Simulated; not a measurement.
```
LaP (model cell, started as wurtzite): relaxing the cell for a phonon run
1.0
     5.07884    0.00000    0.00000
    -2.53942    4.39840    0.00000
     0.00000    0.00000    6.01618
La P
2 2
Direct
  0.33333 0.66667 0.93751
  0.66667 0.33333 0.43751
  0.33333 0.66667 0.43749
  0.66667 0.33333 0.93749
# method: DFT PBE, scalar-relativistic, plane waves, PAW
# program: unnamed code
# settings of one run: cutoff 420 eV, 9×9×6 k-mesh, Gaussian occupations, smearing width 0.01 eV
# cost: 4 runs, 62 s in all on 4 threads of Arm Neoverse V1, shared host (the runs of this entry)
# notes: The structure was built from a prototype and need not be the compound’s stable phase. The relaxed cell left the space group of the starting entry, even within 0.1 Å, so it may not be the phase that the entry, or a measurement on it, describes. Spin-orbit coupling is left out, which can matter for the heavy elements here. The starting cell was built on a prototype and not taken from a measurement, so the phase need not exist.
# space group after relaxation (within 0.01 Å): P6_3/mmc
# lattice constant a: 5.079 Å
# lattice constant b: 5.079 Å
# lattice constant c: 6.016 Å
# volume per atom: 33.6 Å³
# gap on the k-mesh: 0.241 eV
```

[Logs are printed without paths, hosts, clocks, repeated set-up lines and the standing remarks that a program may print on its own settings, such as how far it seeks lower states.]

[Hosts, paths, dates, database ids (printed as entryN), source tags and the programs' standing remarks are cut or masked in the printed files.]
